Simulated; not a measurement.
## One crystal, many levels of theory: Sb (honeycomb multilayer)

Aim: the gap of Sb (honeycomb multilayer) at several levels of theory on one structure, with the time that each takes.

Calculated with an electronic-structure code; density functionals, hybrids and G0W0, plane waves, PAW.

## Step 1: The structure

The cell holds 4 atoms: 4 Sb. Its edges and angles: a = 4.078 Å, b = 4.078 Å, c = 37.800 Å, α = 90.0°, β = 90.0°, γ = 120.0°. Regions: layer 1 (Sb-hc), 2 atoms (2 Sb); layer 2 (Sb-hc), 2 atoms (2 Sb). Vacuum lies along c.

Coordinates:

```cif
data_structure
_symmetry_space_group_name_H-M 'P 1'
_symmetry_Int_Tables_number 1
_cell_length_a 4.0785
_cell_length_b 4.0785
_cell_length_c 37.8000
_cell_angle_alpha 90.000
_cell_angle_beta 90.000
_cell_angle_gamma 120.000
_cell_volume 544.52
loop_
_atom_site_label
_atom_site_type_symbol
_atom_site_fract_x
_atom_site_fract_y
_atom_site_fract_z
_atom_site_occupancy
Sb1 Sb 0.33333 0.66667 0.44687 1
Sb2 Sb 0.66667 0.33333 0.40334 1
Sb3 Sb 0.66667 0.33333 0.59666 1
Sb4 Sb 0.33333 0.66667 0.55313 1
```

The structure was relaxed with PBE-D3(BJ). The runs that relaxed it are not among those shown. Spin-orbit coupling is left out unless a step names it. The Coulomb interaction is cut off across the vacuum.

The logs state that the PAW files were generated under PBE.

## Step 2: PBE on the 6×6×1 mesh

Levels along a band path and on the mesh show where this functional puts the band edges.

This step: DFT, PBE, plane waves, PAW; PAW set soft_1.

File input.yaml:

```yaml
crystal:
  lattice:
    - [4.078463948, 0.0, 0.0]
    - [-2.039231974, 3.5320533874, 0.0]
    - [0.0, 0.0, 37.8]
  atoms:
    - { symbol: Sb, position: [0.3333333333, 0.6666666667, 0.4468740392] }
    - { symbol: Sb, position: [0.6666666667, 0.3333333333, 0.4033444523] }
    - { symbol: Sb, position: [0.6666666667, 0.3333333333, 0.5966555477] }
    - { symbol: Sb, position: [0.3333333333, 0.6666666667, 0.5531259608] }
  periodic: [true, true, false]
kpoints:
  mp_grid: { grid: [6, 6, 1] }
  band_path:
    path:
      - [0, 0, 0]
      - [0.5, 0, 0]
      - [0.3333333333333, 0.3333333333333, 0]
      - [0, 0, 0]
    npoints: 10
hamiltonian:
  xc: pbe
  pseudopotentials: { kind: paw, paw: { folder: soft_1 } }
scf:
  occupations: { method: fermi_dirac, width: 0.02 }
  n_extra_bands: 5
output:
  eigenvalues: true
  write_density: true
  write_potential: true
  elf: true
  volumetric_format: npy
```

Launch:

```
$ dft run input.yaml --threads 4 --pin off --max-ram 17510MiB --backend cpu --events-out ev --progress --plain --runs-dir out
```

Numbers of over 12 decimals in the logs are rounded to 6 here.

What it wrote:

```text
scf.n_extra_bands = 5 over 30 filled bands (N_el = 60.0): the run solves 35 bands
Engine: dft, aarch64-unknown-linux-gnu
Pseudopotentials: kind: paw
Pseudopotential: Sb, paw, valence charge 15, recommended cutoff 420 eV (normal), soft_1/Sb.paw
Functional definition: PBE
  parameter kappa = 0.804
  parameter beta = 0.066725
  exchange = pbe_x(kappa = kappa, mu = beta*pi^2/3)
  correlation = pbe_c(beta = beta)
Crystal: 4 atoms, lattice volume = 544.522 Å³
Basis set: ecut = 420 eV, 10591 PW (Γ)
Bands: 35, of which v1, the nominal top of the filled ones, is band 30 counted from 1 (29 counted from 0)
Symmetry: 12 space group operations
Space group: P-6m2 (ITA 187), of the structure as read, at distance tolerance 8.2e-5 Å
k-points: 7 of 36 (time reversal used)
Non-local potential: Sb, projectors of the file, l = 0: 2, l = 1: 2, l = 2: 2, l = 3: 1
PAW form: soft (Blöchl's): semilocal exchange-correlation on the pseudo side does not see the compensation charge
PAW one-centre angular grid: Sb, 590 points (default); XC on 64 Gauss nodes
Initial density: superposition of atomic densities (neutral atoms: chi_scale 0, normalization atom)
Initial wavefunctions: pseudopotential atomic-orbital guess
Functional: x = pbe(κ = 0.804, μ = 0.219515), c = pbe(β = 0.066725)
iter 1 solved again at ethr=8.11e-4 eV; its pass at ethr=3.10e-3 eV (dr2=4.86e-1 eV) is discarded
SCF iter   1: F=—  HF=-25937.971853 eV  |F-HF|=—  |Δ(HF+E_count)|=         —  Δρ=9.20e-3  dr2=4.88e-1  ethr=8.11e-4  ⟨swp⟩=2.0  Hψ=1801  notcnv=0
preconditioner: auto → Resta (q_TF=auto, 1.889 Å⁻¹)  ε∞=2.0  [insulator: Δε(μ)=1.015 eV  Ē_g=7.160 eV  σ=0.020 eV  W_gap=1.00  n_scr=64 (ndim 8)  ℏωp=7.1 eV  f_vac=0.692  D(μ)=0.00/eV (n_scr^D=0)  ε∞_Penn≈2.0  vacuum switching on, ρ_ref=3.7e-3 e/Å³]
SCF iter   2: F=—  HF=-25937.921025 eV  |F-HF|=—  |Δ(HF+E_count)|=   5.08e-2  Δρ=5.00e-3  dr2=1.36e-1  ethr=8.11e-4  ⟨swp⟩=2.7  Hψ=317  notcnv=0
SCF iter   3: F=—  HF=-25937.912549 eV  |F-HF|=—  |Δ(HF+E_count)|=   8.48e-3  Δρ=7.20e-4  dr2=1.75e-2  ethr=2.27e-4  ⟨swp⟩=3.6  Hψ=448  notcnv=0
SCF iter   4: F=—  HF=-25937.911605 eV  |F-HF|=—  |Δ(HF+E_count)|=   9.44e-4  Δρ=4.98e-4  dr2=6.64e-3  ethr=2.92e-5  ⟨swp⟩=4.0  Hψ=397  notcnv=0
SCF iter   5: F=—  HF=-25937.911487 eV  |F-HF|=—  |Δ(HF+E_count)|=   1.18e-4  Δρ=1.57e-4  dr2=5.05e-4  ethr=1.11e-5  ⟨swp⟩=2.4  Hψ=318  notcnv=0
SCF iter   6: F=—  HF=-25937.911545 eV  |F-HF|=—  |Δ(HF+E_count)|=   5.80e-5  Δρ=3.91e-5  dr2=6.01e-5  ethr=8.41e-7  ⟨swp⟩=2.4  Hψ=310  notcnv=0
SCF iter   7: F=—  HF=-25937.911650 eV  |F-HF|=—  |Δ(HF+E_count)|=   1.05e-4  Δρ=8.61e-6  dr2=6.24e-7  ethr=1.00e-7  ⟨swp⟩=2.9  Hψ=427  notcnv=0
SCF iter   8: F=-25937.911651 eV  HF=-25937.911651 eV  |F-HF|=2.40e-9  |Δ(HF+E_count)|=   1.03e-6  Δρ=2.54e-6  dr2=5.36e-8  ethr=1.67e-10  ⟨swp⟩=9.3  Hψ=1091  notcnv=0
SCF 1 converged in 8 iterations: F = -25937.911651 eV  dr2 = 5.36e-8
[...]
NSCF: frozen V_eff on 31 k-points
WARN: The output density's exchange-correlation potential varies sharply where the density is thin. Do not read a vacuum level from v_tot or v_xc, or from such a field of the output density. On a cell that repeats whose density bears no net charge and no dipole along the vacuum's axis use v_es (v_loc + v_h of the components); under efield.dipole_correction with no amplitude use v_es + v_field, which holds any externa [...]
SCF converged after 8 iterations
Free energy (F): -25937.911651 eV
Harris-Foulkes:  -25937.911651 eV  (|F-HF|=2.40e-9)
Internal energy: -25937.911651 eV  (E = F + TS)
E sigma→0 (E₀):  -25937.911651 eV
Fermi energy:    -4.268695 eV
--- Per-component energies (eV) ---
  E_band       = -1515.705549
  E_kinetic    = 649.081035
  E_local      = -143743.129818  (includes V_loc(G=0)·N_el)
  E_nonlocal   = 1558.932999
  E_hartree    = 70903.860872
  E_xc         = -393.494490
  E_vxc        = -360.202903  (∫ρ·V_xc dr)
  E_paw        = -18174.390860  (= ΣΔE_a)
  E_vpaw       = -1428.100891  (= ΣTr[D̂ρ^β])
  E_aug_tail   = 0.000551  (compensation charges beyond the density's cutoff)
  E_ewald      = 63261.228059
  E_smearing   = -0.000000  (= −TS)
  E_closure    = 0.000000  (closes the sum)
  Σ components = -25937.911651   (vs F -25937.911651, Δ=0.00e0)
--- Band table (eV; the first three rows and the last of 7) ---
  k-point 0: bands = [... 26 lower, -4.7701, -4.7701, -4.7161, -4.7161, -3.2116, -2.7701, -2.0156, -2.0156, ... 1 higher]
  k-point 1: bands = [... 26 lower, -5.8632, -5.3368, -5.2830, -4.8405, -3.1020, -2.8230, -1.5620, -1.5472, ... 1 higher]
  k-point 2: bands = [... 26 lower, -6.0849, -6.0314, -6.0250, -5.3838, -3.8008, -3.2000, -1.9941, -1.3739, ... 1 higher]
  k-point 6: bands = [... 26 lower, -7.0799, -6.7359, -6.5935, -6.3029, -3.6241, -3.1581, -1.6666, -1.6562, ... 1 higher]
```

Elapsed: 9.4 s, on 4 threads of Arm Neoverse V1, shared host; peak memory 0.9 GiB; 36 s of CPU time.

The column dr2 measures how far the density is from self-consistency, as an energy; F and HF (Harris–Foulkes) agree once it is small.

This step gave:

```yaml
filled_bands: 30
gap: 0.9153 eV
valence_top_at: Γ
conduction_bottom_at: k = (0.000, 0.333, 0.000)
least_direct_gap: 1.352 eV
cell_height: 37.8 Å
thickness_between_outer_atoms: 7.307 Å
ionisation_potential_top_face: 4.716 eV
electron_affinity_top_face: 3.801 eV
```

Over mesh and path the gap is 0.915 eV, from k = Γ to k = (0.000, 0.333, 0.000). The least direct gap found is 1.352 eV, at k = (0.250, 0.000, 0.000). The program's warnings for this run: xc potential rough in thin density.

## Step 3: PBE+SOC on the 6×6×1 mesh

This run has two-component orbitals with spin-orbit coupling.

This step: DFT, PBE with spin-orbit coupling, plane waves, PAW; PAW set soft_1.

input.yaml, the sections that differ from step 2:

```yaml
kpoints:
  mp_grid: { grid: [6, 6, 1] }
  band_path:
    path:
      - [0.0, 0.0, 0.0]
      - [0.5, 0.0, 0.0]
      - [0.3333333333, 0.3333333333, 0.0]
      - [0.0, 0.3333333333, 0.0]
      - [0.25, 0.0, 0.0]
    npoints: 1
hamiltonian:
  xc: pbe
  pseudopotentials: { kind: paw_fr, paw: { folder: soft_1 } }
scf:
  occupations: { method: fermi_dirac, width: 0.02 }
  n_extra_bands: 10
magnetization:
  noncollinear: true
  spin_orbit: true
# crystal, output: as in step 2
```

What it wrote:

```text
[...]
non-collinear run that drives no moment, with spin-orbit: no starting moment large enough to seed its density (crystal.atoms[].spin), no starting occupations that ask for one, no magnetisation constraint and no magnetic field, so the semilocal B_xc is pinned to zero
Crystal: 4 atoms, lattice volume = 544.522 Å³
Basis set: ecut = 420 eV, 10591 PW (Γ)
Bands: 70, of which v1, the nominal top of the filled ones, is band 60 counted from 1 (59 counted from 0)
Symmetry: 12 space group operations + 12 with time reversal
[...]
k-points: 7 of 36 (time reversal used)
Projection manifold: j_resolved (fully-relativistic pseudo-atomic orbitals)
[...]
SCF iter   1: F=—  HF=-25947.618294 eV  |F-HF|=—  |Δ(HF+E_count)|=         —  Δρ=9.13e-3  dr2=4.87e-1  dr2_m=0.00e0 (ungated)  ethr=8.03e-4  |M|=0.00e0 ∫|m|=0.00e0 μB  |m|>n=0.0e0 m-floor=0.0e0 τ_xc=0.0e0  β_m=0.30  ⟨swp⟩=2.0  Hψ=3485  notcnv=0
[...]
Magnetization: |M| = 0.0000 μB,  M = (+0.0000, +0.0000, +0.0000) μB
Absolute magnetization: 0.0000 μB (∫|m|)
  site 0: m = (+0.0000, +0.0000, +0.0000) μB, |m| = 0.0000 μB  (R = 1.18 Å)
  site 1: m = (+0.0000, +0.0000, +0.0000) μB, |m| = 0.0000 μB  (R = 1.18 Å)
  site 2: m = (+0.0000, +0.0000, +0.0000) μB, |m| = 0.0000 μB  (R = 1.18 Å)
  site 3: m = (+0.0000, +0.0000, +0.0000) μB, |m| = 0.0000 μB  (R = 1.18 Å)
Free energy (F): -25947.558607 eV
[...]
Internal energy: -25947.558607 eV  (E = F + TS)
E sigma→0 (E₀):  -25947.558607 eV
Fermi energy:    -4.136162 eV
[...]
--- Band table (eV; the first three rows and the last of 7) ---
  k-point 0: bands = [... 56 lower, -4.4971, -4.4971, -4.4408, -4.4408, -3.2608, -3.2608, -2.8794, -2.8794, ... 6 higher]
  k-point 1: bands = [... 56 lower, -5.2212, -5.2212, -4.7596, -4.7596, -3.1320, -3.1320, -2.8572, -2.8572, ... 6 higher]
  k-point 2: bands = [... 56 lower, -5.8372, -5.8372, -5.3352, -5.3352, -3.7968, -3.7968, -3.2042, -3.2042, ... 6 higher]
  k-point 6: bands = [... 56 lower, -6.6497, -6.5114, -6.4096, -6.2110, -3.6318, -3.6096, -3.1695, -3.1534, ... 6 higher]
[key lines of the parts left out:]
SCF converged after 8 iterations
```

The job ended after 37 s (4 threads; peak memory 2.6 GiB).

This step gave:

```
gap                             : 0.6440 eV
valence top at                  : Γ
conduction bottom at            : k = (0.000, 0.333, 0.000)
least direct gap                : 1.180 eV
cell height                     : 37.8 Å
thickness between outer atoms   : 7.307 Å
ionisation potential (top face) : 4.441 eV
electron affinity (top face)    : 3.797 eV
```

Over mesh and listed points the gap is 0.644 eV, from k = Γ to k = (0.000, 0.333, 0.000). The least direct gap found is 1.180 eV, at k = Γ. PBE+SOC against PBE: 0.644 − 0.915 = −0.271 eV, with the same mesh, set of files (read in its fully relativistic form for the spin-orbit run) and cutoff, and both edges at the same k points. The spin-orbit run sees mesh and listed points alone, so its gap is an upper bound: the coupling can move an edge off these points, the more so as this crystal has no centre of inversion, and the change over the zone, its sign included where it is small, is not known. The program's warnings for this run: xc potential rough in thin density.

## Step 4: HSE06 on the 3×3×1 mesh

HSE06 mixes in a quarter of exact exchange at short range.

This step: DFT, HSE06, plane waves, PAW; PAW set soft_1.

input.yaml: that of step 3 with these lines changed.

```diff
@@ -12,3 +12,3 @@
 kpoints:
-  mp_grid: { grid: [6, 6, 1] }
+  mp_grid: { grid: [3, 3, 1] }
   band_path:
@@ -22,15 +22,8 @@
 hamiltonian:
-  xc: pbe
-  pseudopotentials: { kind: paw_fr, paw: { folder: soft_1 } }
+  xc: hse06
+  pseudopotentials: { kind: paw, paw: { folder: soft_1 } }
 scf:
-  occupations: { method: fermi_dirac, width: 0.02 }
-  n_extra_bands: 10
-magnetization:
-  noncollinear: true
-  spin_orbit: true
+  occupations: { method: fixed }
+  n_extra_bands: 5
 output:
   eigenvalues: true
-  write_density: true
-  write_potential: true
-  elf: true
-  volumetric_format: npy
```

What it wrote:

```text
[...]
davidson cushion auto → on  (no smearing: the cushion is to keep the highest requested band from converging to the state above it; pin scf.eigensolver.cushion to override)
Crystal: 4 atoms, lattice volume = 544.522 Å³
Basis set: ecut = 420 eV, 10591 PW (Γ)
Bands: 35, of which v1, the nominal top of the filled ones, is band 30 counted from 1 (29 counted from 0)
[... 1 set-up line as in the run before ...]
[...]
k-points: 3 of 9 (time reversal used)
[...]
Internal energy: -25954.197601 eV  (E = F + TS)
E sigma→0 (E₀):  -25954.197601 eV
Fermi energy:    -4.977972 eV
[...]
--- Band table (eV) ---
  k-point 0: bands = [... 26 lower, -5.0352, -5.0352, -4.9780, -4.9780, -2.7358, -2.2727, -1.6118, -1.6118, ... 1 higher]
  k-point 1: bands = [... 26 lower, -6.4621, -6.4050, -6.3524, -5.6120, -3.5100, -2.8681, -1.5897, -0.9406, ... 1 higher]
  k-point 2: bands = [... 26 lower, -7.5376, -7.1401, -6.9950, -6.6407, -3.3550, -2.8438, -1.2605, -1.2388, ... 1 higher]
  the weakly bound empty levels are not read free of the cell's end (exact_exchange)
[key lines of the parts left out:]
Free energy (F): -25954.197601 eV
```

It took 88 s on 4 threads; peak memory 3.7 GiB; 5.5 min of CPU time.

This step gave:

| Quantity | Value |
| --- | --- |
| gap | 1.468 eV |
| valence top at | Γ |
| conduction bottom at | k = (0.000, 0.333, 0.000) |
| least direct gap | 1.865 eV |
| ionisation potential (top face) | 4.978 eV |
| electron affinity (top face) | 3.510 eV |
| exact-exchange fraction | 0.25 |

Over mesh and listed points the gap is 1.468 eV, from k = Γ to k = (0.000, 0.333, 0.000). The least direct gap found is 1.865 eV, at k = (0.250, 0.000, 0.000). HSE06 against PBE: 1.468 − 0.915 = +0.553 eV. The runs also differ in mesh (6×6×1 and 3×3×1), so how much of this comes from the functional alone is not known.

## Step 5: G0W0@PBE, 3×3×1 mesh, 647 empty bands, screening to 65 eV, PAW set soft_1 files

G0W0 replaces the xc potential by a self-energy built once from the orbitals of the start. Levels are corrected in the window of bands that the input names, at points of the mesh.

This step: G0W0 on PBE, plane waves, PAW; PAW set soft_1.

input.yaml: that of step 4 with these lines changed.

```diff
@@ -13,12 +13,4 @@
   mp_grid: { grid: [3, 3, 1] }
-  band_path:
-    path:
-      - [0.0, 0.0, 0.0]
-      - [0.5, 0.0, 0.0]
-      - [0.3333333333, 0.3333333333, 0.0]
-      - [0.0, 0.3333333333, 0.0]
-      - [0.25, 0.0, 0.0]
-    npoints: 1
 hamiltonian:
-  xc: hse06
+  xc: pbe
   pseudopotentials: { kind: paw, paw: { folder: soft_1 } }
@@ -26,4 +18,8 @@
   occupations: { method: fixed }
-  n_extra_bands: 5
-output:
-  eigenvalues: true
+  convergence: { dr2_threshold: 1.0e-10 }
+gw:
+  n_empty_bands: 647
+  ecut_chi: 65.0
+  qp_bands: [v2, c2]
+  qp_kpoints: band_edges
+  screening: { model: contour_deformation }
```

What it wrote:

```text
[...]
Crystal: 4 atoms, lattice volume = 544.522 Å³
Basis set: ecut = 420 eV, 10591 PW (Γ)
Bands: 36, of which v1, the nominal top of the filled ones, is band 30 counted from 1 (29 counted from 0)
[... 1 set-up line as in the run before ...]
[...]
k-points: 3 of 9 (time reversal used)
[...]
1    31     -3.6296    -7.2420    -3.2728   -10.5013  0.7327    -3.6432    -3.6432  root
     1    32     -3.0258    -7.5221    -3.5501   -11.1611  0.7170    -2.9366    -2.9370  root
     2    29     -6.4241   -14.2750     1.7964   -12.2186  0.6736    -6.6932    -6.6841  root
     2    30     -6.1280   -14.2311     1.4881   -12.5324  0.7007    -6.3404    -6.3386  root
     2    31     -3.4491    -6.5863    -3.2559    -9.8188  0.7280    -3.4726    -3.4726  root
     2    32     -2.9796    -6.9865    -3.4449   -10.4770  0.7101    -2.9340    -2.9342  root
[key lines of the parts left out:]
SCF converged after 11 iterations
Free energy (F): -25937.165783 eV
Fermi energy:    -4.521325 eV
```

The job ended after 3.9 min (4 threads; peak memory 6.6 GiB; 15 min of CPU time).

Numbers from this step:

```yaml
bands_summed: 677
plane_waves_in_the_screening_matrix: 667
g0w0_gap_over_the_corrected_points: 1.104 eV
k_of_the_valence_top: 0, 0, 0
k_of_the_conduction_bottom: 0, 0.3333, 0
starting_gap_on_the_mesh: 0.8917 eV
z_at_the_valence_top: 0.7169
z_at_the_conduction_bottom: 0.7327
least_direct_g0w0_gap_over_the_corrected_points: 1.732 eV
```

Over all 3 irreducible mesh points the G0W0 gap is 1.104 eV, from k = Γ to k = (0.000, 0.333, 0.000). The PBE gap of this run on the mesh is 0.892 eV. The two states that bound the G0W0 gap lie that far apart at the start, so the correction of the gap is 1.104 − 0.892 = +0.212 eV.

## Step 6: All levels together

Each gap is the least one over the points named; times are wall times on shared hosts, not benchmarks. A G0W0 time includes the run's own self-consistent start. Runs with listed points see these and the mesh alone, so an edge that moves elsewhere is missed. Rows marked * are further runs, not shown as steps, whose inputs differ from the G0W0 step on the same start in the columns given; solver thresholds can differ too.

| level | mesh | files, cutoff | bands summed, screening | points | gap (eV) | valence top | conduction bottom | least direct gap (eV) | time |
| --- | --- | --- | --- | --- | --- | --- | --- | --- | --- |
| PBE | 6×6×1 | soft_1 PAW, 420 eV | - | mesh and path | 0.915 | Γ | (0.000, 0.333, 0.000) | 1.352 | 9.4 s |
| PBE+SOC | 6×6×1 | soft_1 PAW, 420 eV | - | mesh and listed points | 0.644 | Γ | (0.000, 0.333, 0.000) | 1.180 | 37 s |
| HSE06 | 3×3×1 | soft_1 PAW, 420 eV | - | mesh and listed points | 1.468 | Γ | (0.000, 0.333, 0.000) | 1.865 | 88 s |
| G0W0@PBE* | 3×3×1 | soft_1 PAW, 420 eV | 297, 36 eV | all 3 irreducible mesh points | 0.929 | Γ | (0.000, 0.333, 0.000) | 1.616 | 43 s |
| G0W0@PBE | 3×3×1 | soft_1 PAW, 420 eV | 677, 65 eV | all 3 irreducible mesh points | 1.104 | Γ | (0.000, 0.333, 0.000) | 1.732 | 3.9 min |

## Step 7: Summary of results

```yaml
pbe_over_mesh_and_path: 0.915 eV
pbe_soc_over_mesh_and_listed_points: 0.644 eV
hse06_over_mesh_and_listed_points: 1.468 eV
g0w0_pbe_677_bands_3x3x1_over_all_3_irreducible_mesh_points: 1.104 eV
known_limits: finite bands, screening cutoff and k mesh; no spin-orbit coupling in G0W0; screening cutoff under 40 eV in some runs
```

What this shows: The rows run from 0.644 eV (PBE+SOC) to 1.468 eV (HSE06). They differ in mesh, bands and screening cutoff of G0W0 and the points over which the gap was sought as well as in level, so only pairs that share these are like for like. PBE+SOC against PBE: 0.644 − 0.915 = −0.271 eV, with the same mesh, set of files (read in its fully relativistic form for the spin-orbit run) and cutoff, and both edges at the same k points. The spin-orbit run sees mesh and listed points alone, so its gap is an upper bound: the coupling can move an edge off these points, the more so as this crystal has no centre of inversion, and the change over the zone, its sign included where it is small, is not known. G0W0@PBE (677 bands, 3×3×1) moves the gap of its own start on the mesh by 1.104 − 0.892 = +0.212 eV, between the same two levels. Both edges that PBE shows over mesh and path lie at k points where levels were corrected. Levels at other points were not corrected, so a lower G0W0 gap elsewhere in the zone is not ruled out. What spin-orbit coupling does to the G0W0 levels was not computed, so no sum with the G0W0 gap is formed. For G0W0@PBE: from 297 bands and 36 eV to 677 bands and 65 eV the gap moves by 1.104 − 0.929 = +0.175 eV; bands and screening cutoff rise together, so their parts are not told apart. Two runs can't test a law of convergence, so the limit is not known. The G0W0 runs are scalar-relativistic. No pair of G0W0 runs that differ in the mesh alone is shown (3×3×1 is a supercell whose nearest images lie 12 Å apart), so the error from the mesh is not known here. G0W0 is shown with one set of atomic data (soft_1 PAW), so the error from the files is not known here. A screening cutoff under 40 eV is crude: G0W0@PBE with 297 bands at 36 eV.

[Paths, hosts, dates, memory and timing lines, banners, echoed tables and standing remarks are left out of the program output.]

[Logs are printed without paths, hosts, clocks, repeated set-up lines and the standing remarks that a program may print on its own settings, such as how far it seeks lower states.]

[Runs of the session that timed out or met a known fault of the program may be left out.]

[Cells called generated may have been cut or substituted from an entry of the Crystallography Open Database or the Materials Project.]

[Hosts, paths, dates, database ids (printed as entryN), source tags and the programs' standing remarks are cut or masked in the printed files.]
